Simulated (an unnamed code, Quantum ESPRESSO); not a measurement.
# 2H-MoSSe, 1 layer: the energy at a withheld member of a series

**Set-up.** Quantum ESPRESSO 7.5, PBE, GBRV ultrasoft. Cell and atoms are first relaxed; each strained cell is then held and the atoms relax in it. A periodic run with 15 Å of vacuum in the starting cell and a dipole correction gives the vacuum levels, and bands follow along a path. The bands are repeated with spin-orbit coupling and fully relativistic files. The series steps biaxial strain. Energies count from the lowest.

```tsv
biaxial strain	energy (eV)
-4 %	0.1482
-3 %	0.0817
-1 %	0.0087
0 %	0.0000
1 %	0.0079
2 %	0.0320
3 %	0.0713
4 %	0.1246
```

To predict: What is the energy at −2 %?

**Fit.** The rows at -3 % and -1 % give a slope of (0.0087 − (0.0817))/(−1 − (−3)) = −0.0365, so a straight line gives 0.0452 eV. A parabola through these and the row at -4 % gives 0.0352 eV.

What the calculation gave: 0.0355 eV. The line misses by +0.0097 and the parabola by −0.0003 eV. The parabola does better.

Caveats: Semilocal gaps are too small; the 1×1 cell can't ripple over many cells under compression as a free sheet would. These values are without spin-orbit coupling.

Wall times in the study that this comes from, which may hold more runs than are used here (MoSeS, 3 atoms), all on 4 MPI ranks of Arm Neoverse V2, shared host:

| program | run | level | k-mesh | cutoff | runs | wall time |
| --- | --- | --- | --- | --- | --- | --- |
| Quantum ESPRESSO's pw.x | relaxation of atoms | PBE | 12×12×1 | 50 Ry | 9 | 16 to 66 s each |
| Quantum ESPRESSO's pw.x | SCF | PBE | 12×12×1 | 40 Ry | 9 | 27 to 33 s each |
| Quantum ESPRESSO's pp.x | post-processing | PBE | – | – | 9 | 0.91 to 0.95 s each |
| Quantum ESPRESSO's pw.x | bands at fixed density | PBE | – | 40 Ry | 9 | 16 to 17 s each |
| Quantum ESPRESSO's pw.x | SCF | PBE, spin-orbit | 6×6×1 | 78 Ry | 9 | 39 to 48 s each |
| Quantum ESPRESSO's pw.x | bands at fixed density | PBE, spin-orbit | – | 78 Ry | 9 | 1.7 to 1.8 min each |

Each time is that of one step. Some steps read the files of earlier runs, which need not all be listed here.

[Logs are printed without paths, hosts, clocks, repeated set-up lines and the standing remarks that a program may print on its own settings, such as how far it seeks lower states.]
